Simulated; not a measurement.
# ZrPbO3 in Imma, a phase reached by a soft mode: following an unstable mode

Wanted: the energy along a soft mode of ZrPbO3 in Imma, a phase reached by a soft mode and the structure at the end.

Calculated with an electronic-structure code; DFT LDA, scalar-relativistic, plane waves, PAW; PAW set soft_1.

The structure was built from a prototype and need not be the compound's stable phase.

## (1) The structure

It takes space group Imma (No. 74, orthorhombic). The conventional cell has a = 5.771 Å, b = 8.086 Å, c = 5.829 Å, α = 90.00°, β = 90.00°, γ = 90.00°. Nearest to Pb lie 5 O at 2.55 to 2.57 Å. Nearest to Zr lie 6 O at 2.07 to 2.09 Å. Nearest to O lie 2 Zr at 2.09 Å and 2 Pb at 2.57 Å. Nearest to O lie 2 Zr at 2.07 Å and 1 Pb at 2.55 Å. Farther neighbours and most contacts between anions are not listed.

## (2) Zone-centre response

This phase was reached earlier by freezing in an unstable mode of a structure of higher symmetry and relaxing. Its zone-centre modes can show that it is still unstable.

input.yaml

```yaml
crystal:
  lattice:
    - [-2.8856125999, 4.0428159524, 2.9145769607]
    - [2.8856125999, -4.0428159524, 2.9145769607]
    - [2.8856125999, 4.0428159524, -2.9145769607]
  atoms:
    - { symbol: Pb, position: [0.2320841919, 0.9820841919, 0.25] }
    - { symbol: Pb, position: [0.7679158081, 0.0179158081, 0.75] }
    - { symbol: Zr, position: [0.5, 0.5, 0.0] }
    - { symbol: Zr, position: [0.0, 0.5, 0.5] }
    - { symbol: O, position: [0.2023440045, 0.5, 0.2023440045] }
    - { symbol: O, position: [0.7976559955, 0.5, 0.7976559955] }
    - { symbol: O, position: [0.2023440045, 0.0, 0.7023440045] }
    - { symbol: O, position: [0.7976559955, 0.0, 0.2976559955] }
    - { symbol: O, position: [0.670093688, 0.420093688, 0.25] }
    - { symbol: O, position: [0.329906312, 0.579906312, 0.75] }
kpoints:
  mp_grid: { grid: [8, 8, 8] }
hamiltonian:
  xc: lda
  pseudopotentials: { kind: paw, paw: { folder: soft_1 }, xc_functional: pbe }
scf:
  occupations: { method: fixed }
output:
  eigenvalues: true
phonons:
  method: dfpt
  dielectric: true
  rigid_motions: translations
```

Run with:

```console
$ dft run input.yaml --threads 4 --pin off --max-ram 16384MiB --backend cpu --events-out ev --progress --plain --runs-dir out
```

Numbers of over 12 decimals in the logs are rounded to 6 here.

What it wrote:

```text
Engine: dft, aarch64-unknown-linux-gnu
Pseudopotentials: kind: paw
Pseudopotential: Pb, paw, valence charge 14, recommended cutoff 420 eV (normal), soft_1/Pb.paw
Pseudopotential: Zr, paw, valence charge 12, recommended cutoff 420 eV (normal), soft_1/Zr.paw
Pseudopotential: O, paw, valence charge 6, recommended cutoff 420 eV (normal), soft_1/O.paw
Functional definition: SPW92
  exchange = slater_x
  correlation = pw_c
Crystal: 10 atoms, lattice volume = 136.006 Å³
Basis set: ecut = 420 eV, 2681 PW (Γ), exchange–correlation on 80×80×80 points (8 copies of the dense FFT grid, shifted against one another)
Bands: 54, of which v1, the nominal top of the filled ones, is band 44 counted from 1 (43 counted from 0)
Symmetry: 8 space group operations
k-points: 260 of 512 (irreducible under 1 space group operation, time reversal used)
Non-local potential: Pb, projectors of the file, l = 0: 2, l = 1: 2, l = 2: 2, l = 3: 1
Non-local potential: Zr, projectors of the file, l = 0: 3, l = 1: 2, l = 2: 2, l = 3: 1
Non-local potential: O, projectors of the file, l = 0: 2, l = 1: 2, l = 2: 1
PAW form: soft (Blöchl's): semilocal exchange-correlation on the pseudo side does not see the compensation charge
PAW frozen core: Pb, regenerated for the run's functional, and the local potential with it (the file was generated under x = pbe(κ = 0.804, μ = 0.219515), c = pbe(β = 0.066725))
PAW frozen core: Zr, regenerated for the run's functional, and the local potential with it (the file was generated under x = pbe(κ = 0.804, μ = 0.219515), c = pbe(β = 0.066725))
PAW frozen core: O, regenerated for the run's functional, and the local potential with it (the file was generated under x = pbe(κ = 0.804, μ = 0.219515), c = pbe(β = 0.066725))
PAW one-centre angular grid: Pb, 590 points (default); XC on 64 Gauss nodes
PAW one-centre angular grid: Zr, 590 points (default); XC on 64 Gauss nodes
PAW one-centre angular grid: O, 110 points (default); XC on 64 Gauss nodes
Initial density: superposition of atomic densities (chi_scale 0.1, normalization cell, long waves kept (reshape's long-wave potential 0.00 eV rms))
Initial wavefunctions: pseudopotential atomic-orbital guess
Functional: x = slater, c = lda
SCF iter   1: F=—  HF=-34707.213673 eV  |F-HF|=—  |Δ(HF+E_count)|=         —  Δρ=5.34e-2  dr2=6.19e0  ethr=3.10e-3  ⟨swp⟩=5.0  Hψ=44982  notcnv=0  defer=1856
preconditioner: auto → Resta (q_TF=auto, 2.537 Å⁻¹)  ε∞=4.5  [insulator: Δε(μ)=1.919 eV  Ē_g=15.638 eV  n_scr=34 (ndim 8)  ℏωp=29.2 eV  f_vac=0.000  ε∞_Penn≈4.5]
SCF iter   2: F=—  HF=-34705.705544 eV  |F-HF|=—  |Δ(HF+E_count)|=    1.51e0  Δρ=3.03e-2  dr2=1.80e0  ethr=3.10e-3  ⟨swp⟩=2.5  Hψ=24954  notcnv=0  defer=1429
SCF iter   3: F=—  HF=-34705.116654 eV  |F-HF|=—  |Δ(HF+E_count)|=   5.89e-1  Δρ=1.30e-2  dr2=2.49e-1  ethr=2.05e-3  ⟨swp⟩=3.0  Hψ=23357  notcnv=0  defer=1959
SCF iter   4: F=—  HF=-34705.060918 eV  |F-HF|=—  |Δ(HF+E_count)|=   5.57e-2  Δρ=4.42e-3  dr2=1.60e-2  ethr=2.83e-4  ⟨swp⟩=2.3  Hψ=22603  notcnv=0  defer=2061
SCF iter   5: F=—  HF=-34705.058420 eV  |F-HF|=—  |Δ(HF+E_count)|=   2.50e-3  Δρ=8.88e-4  dr2=1.04e-3  ethr=1.81e-5  ⟨swp⟩=2.0  Hψ=24847  notcnv=0  defer=2076
SCF iter   6: F=—  HF=-34705.058414 eV  |F-HF|=—  |Δ(HF+E_count)|=   6.16e-6  Δρ=6.88e-4  dr2=5.31e-4  ethr=1.18e-6  ⟨swp⟩=2.0  Hψ=22983  notcnv=0  defer=2071
SCF iter   7: F=—  HF=-34705.058320 eV  |F-HF|=—  |Δ(HF+E_count)|=   9.39e-5  Δρ=1.02e-4  dr2=1.45e-5  ethr=6.04e-7  ⟨swp⟩=2.0  Hψ=17837  notcnv=0  defer=1944
SCF iter   8: F=—  HF=-34705.058319 eV  |F-HF|=—  |Δ(HF+E_count)|=   9.24e-7  Δρ=2.27e-5  dr2=6.98e-7  ethr=1.65e-8  ⟨swp⟩=2.0  Hψ=21804  notcnv=0  defer=1146
SCF iter   9: F=—  HF=-34705.058319 eV  |F-HF|=—  |Δ(HF+E_count)|=   8.51e-7  Δρ=3.23e-6  dr2=2.07e-8  ethr=7.94e-10  ⟨swp⟩=2.0  Hψ=21881  notcnv=0  defer=915
SCF iter  10: F=—  HF=-34705.058319 eV  |F-HF|=—  |Δ(HF+E_count)|=   3.58e-9  Δρ=7.64e-7  dr2=1.14e-9  ethr=2.36e-11  ⟨swp⟩=2.0  Hψ=22351  notcnv=0  defer=915
SCF iter  11: F=-34705.058319 eV  HF=-34705.058319 eV  |F-HF|=2.18e-11  |Δ(HF+E_count)|=  2.18e-10  Δρ=2.05e-7  dr2=5.53e-11  ethr=1.00e-12  ⟨swp⟩=15.1  Hψ=99614  notcnv=0
SCF 1 converged in 11 iterations: F = -34705.058319 eV  dr2 = 5.53e-11
  greatest PAW one-centre occupation: 0.994 electrons in one spin orbital (limit 2), on the Zr atom at site 3 (counted from 0), in its partial waves of l = 0
NSCF: frozen V_eff on 4 k-points
DFPT response loops at Γ: preconditioner auto → Resta (q_TF=auto, 2.537 Å⁻¹)  ε∞=5.5 (no band partly filled); β = 1.00, the filter's whole step (`scf.mixing.beta` (0.50) is not read by the response loops at its default; to damp them type it under 1.00, their step now; it binds the ground state too); Broyden in place of MSR1
── the response to a field inside a basis, on 8×8×8 k-points: an SCF that follows is theirs, and a resumed run solves both again ──
Bands: 45, of which v1, the nominal top of the filled ones, is band 44 counted from 1 (43 counted from 0)
k-points: 94 of 512
Initial density: handed on by an earlier stage of this run
Initial wavefunctions: pseudopotential atomic-orbital guess (no wavefunctions were taken with the density)
Eigensolver: Dense (94 Hₖ)
SCF iter   1: F=—  HF=-34704.924278 eV  |F-HF|=—  |Δ(HF+E_count)|=         —  Δρ=5.19e-4  dr2=9.36e-5  ethr=1.00e-1
preconditioner: auto → Resta (q_TF=auto, 2.537 Å⁻¹)  ε∞=5.1  [insulator: Δε(μ)=2.192 eV  Ē_g=14.395 eV  n_scr=34 (ndim 8)  ℏωp=29.2 eV  f_vac=0.000  ε∞_Penn≈5.1]
SCF iter   2: F=—  HF=-34704.924306 eV  |F-HF|=—  |Δ(HF+E_count)|=   2.82e-5  Δρ=2.69e-4  dr2=2.97e-5  ethr=1.06e-7
SCF iter   3: F=—  HF=-34704.924321 eV  |F-HF|=—  |Δ(HF+E_count)|=   1.44e-5  Δρ=1.16e-4  dr2=9.51e-6  ethr=3.37e-8
SCF iter   4: F=—  HF=-34704.924319 eV  |F-HF|=—  |Δ(HF+E_count)|=   1.36e-6  Δρ=1.27e-5  dr2=1.05e-7  ethr=1.08e-8
SCF iter   5: F=-34704.924319 eV  HF=-34704.924319 eV  |F-HF|=9.43e-9  |Δ(HF+E_count)|=   2.91e-8  Δρ=3.40e-6  dr2=1.23e-8  ethr=1.20e-10
SCF 1 converged in 5 iterations: F = -34704.924319 eV  dr2 = 1.23e-8
DFPT response loops at Γ: preconditioner auto → Resta (q_TF=auto, 2.537 Å⁻¹)  ε∞=5.2 (no band partly filled); β = 1.00, the filter's whole step (`scf.mixing.beta` (0.50) is not read by the response loops at its default; to damp them type it under 1.00, their step now; it binds the ground state too); Broyden in place of MSR1
SCF converged after 11 iterations
Free energy (F): -34705.058319 eV
Harris-Foulkes:  -34705.058319 eV  (|F-HF|=2.18e-11)
Internal energy: -34705.058319 eV  (E = F + TS)
E sigma→0 (E₀):  -34705.058319 eV
Fermi energy:    10.558070 eV
--- Per-component energies (eV) ---
  E_band       = -195.699179
  E_kinetic    = 2227.668458
  E_local      = -4693.199990  (includes V_loc(G=0)·N_el)
  E_nonlocal   = 1096.191563
  E_hartree    = 1678.228154
  E_xc         = -1145.809431
  E_vxc        = -1194.927832  (∫ρ·V_xc dr)
  E_paw        = -26796.351342  (= ΣΔE_a)
  E_vpaw       = -987.892246  (= ΣTr[D̂ρ^β])
  E_aug_tail   = 0.004669  (compensation charges beyond the density's cutoff)
  E_ewald      = -7072.957481
  E_core_change = 1.167081  (= ΣΔE_core)
  E_smearing   = -0.000000  (= −TS)
  E_closure    = 0.000000  (closes the sum)
  Σ components = -34705.058319   (vs F -34705.058319, Δ=0.00e0)
--- Band table (eV; the first three rows and the last of 260) ---
  k-point 0: bands = [... 40 lower, 9.5792, 9.6000, 9.7333, 9.8271, 13.5492, 13.8164, 13.8446, 16.2093, ... 6 higher]
  k-point 1: bands = [... 40 lower, 9.5468, 9.5759, 9.7300, 9.9169, 13.7188, 13.9680, 13.9701, 15.9214, ... 6 higher]
  k-point 2: bands = [... 40 lower, 9.3648, 9.5252, 9.7767, 9.9791, 14.1056, 14.2575, 14.2804, 15.0345, ... 6 higher]
  k-point 259: bands = [... 40 lower, 9.3631, 9.3809, 9.5471, 10.4172, 12.5715, 13.6068, 15.1255, 15.2519, ... 6 higher]
--- Phonons (Γ-DFPT): 12 representative perturbations + reference, on 260 of 512 k-points (Σ response iterations 46) ---
  k mesh reduced under 1 symmetry operation, with k and −k counted as one. Each operation leaves every solved perturbation unchanged. A smaller set is not considered because the run solves the response to a homogeneous field
  ASR residual: 6.467e-5 → 0.000e0 eV/Å²; symmetrization residual: 6.284e-6 eV/Å²
  ASR residual per site (eV/Å²): 1.99e-5 1.99e-5 6.37e-5 6.37e-5 6.47e-5 6.47e-5 6.47e-5 6.47e-5 5.69e-5 5.69e-5
  Γ frequencies (cm⁻¹): -57.12 0.00 0.00 0.00 47.85 73.19 77.19 78.74 94.04 109.85 142.60 156.33 173.20 174.92 182.63 217.90 262.42 272.66 279.62 295.29 303.14 307.61 308.56 343.46 477.96 484.88 513.56 554.81 556.13 784.28
  ε∞ (high-frequency dielectric tensor):
        6.483546     0.000000     0.000000
        0.000000     6.619933     0.000000
        0.000000     0.000000     6.644527
  softest optical mode at Γ: -57.12 cm⁻¹; the repairs (sum rule, projections) moved no ω² at Γ by more than (2.08 cm⁻¹)²
  Born effective charges Z* (e; rows j = field, columns β = displacement):
    site 0:
         3.71666   -0.00000    0.00000
         0.00000    3.20912    0.00000
        -0.00000    0.00000    3.90431
    site 1:
         3.71666   -0.00000    0.00000
         0.00000    3.20912    0.00000
        -0.00000    0.00000    3.90431
    site 2:
         5.65981   -0.00000    0.00000
         0.00000    6.34292    0.42971
        -0.00000    0.26961    5.95339
    site 3:
         5.65981   -0.00000    0.00000
         0.00000    6.34292   -0.42971
        -0.00000   -0.26961    5.95339
    site 4:
        -3.60456    0.00000    0.89890
         0.00000   -2.43043    0.00000
         1.01474    0.00000   -3.55644
    site 5:
        -3.60456   -0.00000    0.89890
         0.00000   -2.43043    0.00000
         1.01474    0.00000   -3.55644
    site 6:
        -3.60456    0.00000   -0.89890
         0.00000   -2.43043   -0.00000
        -1.01474    0.00000   -3.55644
    site 7:
        -3.60456   -0.00000   -0.89890
        -0.00000   -2.43043   -0.00000
        -1.01474    0.00000   -3.55644
    site 8:
        -2.16736   -0.00000    0.00000
         0.00000   -4.69118    0.00000
        -0.00000    0.00000   -2.74483
    site 9:
        -2.16736   -0.00000    0.00000
         0.00000   -4.69118    0.00000
        -0.00000    0.00000   -2.74483
  Z* charge neutrality: 1.855e-2 e pre-enforcement
  solved inside a basis spanned on kpoints, on 8×8×8 k-points, its susceptibility summed on 12×14×12: ε∞ is read to err by 2.3e-2, Z* by 2.6e-2 e (field_mesh: kpoints solves on kpoints); Z* is corrected for what the basis lacks
  optical modes at Γ without the LO–TO term, one row a degenerate level:
      ω (cm⁻¹)  modes    IR ((D/Å)²/amu)
        -57.12      1            35.5520
         47.85      1             0.0000
         73.19      1             0.0000
         77.19      1            29.6258
         78.74      1             0.0000
         94.04      1            18.3785
        109.85      1             0.0000
[...]
optical modes at Γ + LO–TO along q̂ = [1.0000, 0.0000, 0.0000]:
      ω (cm⁻¹)  modes    IR ((D/Å)²/amu)
[...]
optical modes at Γ + LO–TO along q̂ = [0.0000, 1.0000, 0.0000]:
      ω (cm⁻¹)  modes    IR ((D/Å)²/amu)
[...]
optical modes at Γ + LO–TO along q̂ = [0.0000, 0.0000, 1.0000]:
      ω (cm⁻¹)  modes    IR ((D/Å)²/amu)
[...]
295.29      1             6.7125
        297.06      1             1.2812
        303.14      1             0.0000
        307.61      1             0.0000
        343.46      1             0.0000
        388.70      1            18.3363
        477.96      1            39.1282
        484.88      1            40.1682
        554.81      1             0.0000
        556.13      1             0.0000
        658.78      1           101.6513
        784.28      1             0.0000
```

Wall time 21 min (4 threads of Arm Neoverse V1, shared host); peak memory 7.4 GiB; 83 min of CPU time.

Numbers from this step:

- gap on the k-mesh: 2.013 eV
- volume per atom: 13.60 Å³
- sum-rule residual before enforcement: 6.47e-5 eV/Å²
- miss of the charge sum rule: 0.01855 e
- estimated error of the dielectric tensor: 0.02307
- estimated error of the Born charges: 0.02598 e
- point group: mmm
- highest optical mode at the zone centre (no LO-TO term): 784.3 cm⁻¹
- lowest optical zone-centre mode: -57.12 cm⁻¹
- mean high-frequency dielectric constant: 6.583
- largest Born charge (third of the trace): 5.985 e
- top of the zone-centre spectrum with the field: 784.3 cm⁻¹

Without the LO-TO term. Patterns of degenerate modes are one choice out of their space. Modes at Γ, with each element's share of the kinetic energy (negative means imaginary):

```tsv
mode	frequency (cm⁻¹)	symmetry	Pb %	Zr %	O %
1	-57.1	B3u	30	9	61
2	0.0	acoustic	60	26	14
3	0.0	acoustic	60	26	14
4	0.0	acoustic	60	26	14
5	47.9	B2g	92	0	8
6	73.2	B3g	99	0	1
7	77.2	B1u	36	18	47
8	78.7	Ag	99	0	1
9	94.0	B2u	37	24	39
10	109.8	B1g	0	0	100
11	142.6	B2g	6	0	94
12	156.3	B3u	0	1	99
13	173.2	B3u	10	60	30
14	174.9	B2u	2	51	48
15	182.6	B1u	4	59	37
16	217.9	Au	0	3	97
17	262.4	Ag	0	0	100
18	272.7	B1u	0	31	69
19	279.6	Au	0	97	3
20	295.3	B2u	1	96	3
21	303.1	B3g	1	0	99
22	307.6	B2g	2	0	98
23	308.6	B1u	0	63	37
24	343.5	Ag	1	0	99
25	478.0	B2u	0	3	97
26	484.9	B3u	0	4	96
27	513.6	B1u	0	3	97
28	554.8	B3g	0	0	100
29	556.1	B1g	0	0	100
30	784.3	B3g	0	0	100
```

Displacements in mode 1 (-57.1 cm⁻¹), the largest set to 1:
```
Pb1 -0.25  0.00  0.00
Pb2 -0.25  0.00  0.00
Zr3  0.20  0.00  0.00
Zr4  0.20  0.00  0.00
O5   0.56  0.00  0.12
O6   0.56  0.00  0.12
O7   0.56  0.00 -0.12
O8   0.56  0.00 -0.12
O9   1.00  0.00  0.00
O10  1.00  0.00  0.00
```

Displacements in mode 20 (295.3 cm⁻¹), the largest set to 1:
```
Pb1  0.00  0.08  0.00
Pb2  0.00  0.08  0.00
Zr3  0.00 -0.29 -1.00
Zr4  0.00 -0.29  1.00
O5   0.00  0.29  0.00
O6   0.00  0.29  0.00
O7   0.00  0.29  0.00
O8   0.00  0.29  0.00
O9   0.00  0.09  0.00
O10  0.00  0.09  0.00
```

Before it was imposed, the acoustic sum rule was missed by 6.5e-5 eV/Å² and the charge sum rule by 0.019 e. Small misses are needed for a sound result but don't prove that mesh and cutoff are converged. The lowest optical mode is imaginary, 57.1i cm⁻¹, so the energy falls along it.

## (3) The mode frozen in, largest atomic shift 0 Å

The mode followed lies at Γ with frequency 57.1i cm⁻¹, the softest among the wavevectors solved. At small amplitude the distorted cell has space group no. 46 by a symmetry search on the positions. The undistorted cell that holds it gives the zero of energy on the same k mesh.

input.yaml: that of step 2 with these lines changed.

```diff
@@ -22,8 +22,6 @@
 scf:
-  occupations: { method: fixed }
+  occupations: { method: gaussian, width: 0.02 }
 output:
+  forces: true
+  stress: true
   eigenvalues: true
-phonons:
-  method: dfpt
-  dielectric: true
-  rigid_motions: translations
```

What it wrote:

```text
[...]
Crystal: 10 atoms, lattice volume = 136.006 Å³
Basis set: ecut = 420 eV, 2681 PW (Γ)
Bands: 54, of which v1, the nominal top of the filled ones, is band 44 counted from 1 (43 counted from 0)
Symmetry: 8 space group operations
[...]
k-points: 95 of 512
[...]
k-point 0: bands = [... 40 lower, 9.5792, 9.6000, 9.7332, 9.8271, 13.5492, 13.8164, 13.8446, 16.2093, ... 4 higher]
  k-point 1: bands = [... 40 lower, 9.5469, 9.5759, 9.7300, 9.9169, 13.7189, 13.9680, 13.9701, 15.9214, ... 4 higher]
  k-point 2: bands = [... 40 lower, 9.3648, 9.5251, 9.7767, 9.9790, 14.1056, 14.2575, 14.2804, 15.0345, ... 4 higher]
  k-point 94: bands = [... 40 lower, 9.3631, 9.3809, 9.5471, 10.4172, 12.5716, 13.6068, 15.1255, 15.2519, ... 4 higher]
[key lines of the parts left out:]
SCF converged after 9 iterations
Free energy (F): -34705.058313 eV
Fermi energy:    11.564884 eV
P = ⅓ Tr σ = 0.0002 GPa (0.002 kbar)
```

It took 12 s on 4 threads; peak memory 0.79 GiB.

This step gave:

- pressure: 1.53e-4 GPa
- gap on the k-mesh: 2.014 eV
- energy from the undistorted cell: 0 meV/atom

At this level the gap is 2.01 eV on the k-mesh of the self-consistent run, which can miss the band edges.

## (4) The mode frozen in, largest atomic shift 0.22 Å

The atoms are moved along the unstable eigenvector, the largest shift by 0.22 Å, with the cell fixed.

input.yaml, the sections that differ from step 3:

```yaml
crystal:
  lattice:
    - [-2.8856125999, 4.0428159524, 2.9145769607]
    - [2.8856125999, -4.0428159524, 2.9145769607]
    - [2.8856125999, 4.0428159524, -2.9145769607]
  atoms:
    - { symbol: Pb, position: [0.2320841919, 0.9724536884, 0.2403694964] }
    - { symbol: Pb, position: [0.7679158081, 0.0082853045, 0.7403694964] }
    - { symbol: Zr, position: [0.5, 0.5077144873, 0.0077144873] }
    - { symbol: Zr, position: [0.0, 0.5077144873, 0.5077144873] }
    - { symbol: O, position: [0.206725698, 0.5256900571, 0.2236523681] }
    - { symbol: O, position: [0.802037689, 0.5256900571, 0.8189643591] }
    - { symbol: O, position: [0.197962311, 0.0169266701, 0.7236523681] }
    - { symbol: O, position: [0.793274302, 0.0169266701, 0.3189643591] }
    - { symbol: O, position: [0.670093688, 0.4582138432, 0.2881201551] }
    - { symbol: O, position: [0.329906312, 0.6180264671, 0.7881201551] }
# kpoints, hamiltonian, scf, output: as in step 3
```

What it wrote:

```text
[...]
Crystal: 10 atoms, lattice volume = 136.006 Å³
Basis set: ecut = 420 eV, 2681 PW (Γ)
Bands: 54, of which v1, the nominal top of the filled ones, is band 44 counted from 1 (43 counted from 0)
Symmetry: 4 space group operations
[...]
k-points: 95 of 512 (time reversal used)
[...]
k-point 0: bands = [... 40 lower, 9.5448, 9.5948, 9.7508, 9.8393, 13.6351, 13.8080, 14.0290, 16.1500, ... 4 higher]
  k-point 1: bands = [... 40 lower, 9.5254, 9.5357, 9.7457, 9.9060, 13.7846, 13.9563, 14.1118, 15.9362, ... 4 higher]
  k-point 2: bands = [... 40 lower, 9.3593, 9.4675, 9.7855, 9.9849, 14.1301, 14.2650, 14.3214, 15.0499, ... 4 higher]
  k-point 94: bands = [... 40 lower, 9.2860, 9.4838, 9.5473, 10.4414, 12.7012, 13.7176, 15.1712, 15.2081, ... 4 higher]
[key lines of the parts left out:]
SCF converged after 9 iterations
Free energy (F): -34705.073707 eV
Fermi energy:    11.637131 eV
P = ⅓ Tr σ = 0.3261 GPa (3.261 kbar)
```

Run time: 20 s. Hardware: 4 threads; peak memory 0.76 GiB; 78 s of CPU time.

Numbers from this step:

```yaml
pressure: 0.3261 GPa
gap_on_the_k_mesh: 2.128 eV
energy_from_the_undistorted_cell: -1.539 meV/atom
```

The energy, extrapolated to zero smearing, is -1.54 meV/atom against the undistorted cell.

The run ends at a pressure of 0.33 GPa, with forces up to 0.11 eV/Å.

## (5) Energy along the mode, all amplitudes (two of the runs are shown above)

An imaginary frequency means negative curvature, so the energy should fall and then rise again as anharmonic terms take over.

Numbers from this step:

* depth at the lowest point sampled: 1.539 meV/atom
* largest atomic shift at that point: 0.22 Å

Energy from the parent against largest atomic shift:

```tsv
largest atomic shift (Å)	energy from the parent (meV/atom)
0.000	0
0.040	-0.082
0.080	-0.316
0.140	-0.862
0.220	-1.54
0.320	-0.83
0.450	8.01
```

Displacement at unit largest shift by atom:

```tsv
atom	x (Å)	y (Å)	z (Å)	size
Pb1	-0.25	0.00	0.00	0.25
Pb2	-0.25	0.00	0.00	0.25
Zr3	0.20	0.00	0.00	0.20
Zr4	0.20	0.00	0.00	0.20
O5	0.56	0.00	0.12	0.57
O6	0.56	0.00	0.12	0.57
O7	0.56	0.00	-0.12	0.57
O8	0.56	0.00	-0.12	0.57
O9	1.00	0.00	0.00	1.00
O10	1.00	0.00	0.00	1.00
```

The lowest of the steps tried is at 0.22 Å, 1.54 meV/atom below the parent; the bottom of the well need not coincide with a step.

(Continued in part 2 of 2.)

[Logs are printed without paths, hosts, clocks, repeated set-up lines and the standing remarks that a program may print on its own settings, such as how far it seeks lower states.]

[Hosts, paths, dates, database ids (printed as entryN), source tags and the programs' standing remarks are cut or masked in the printed files.]
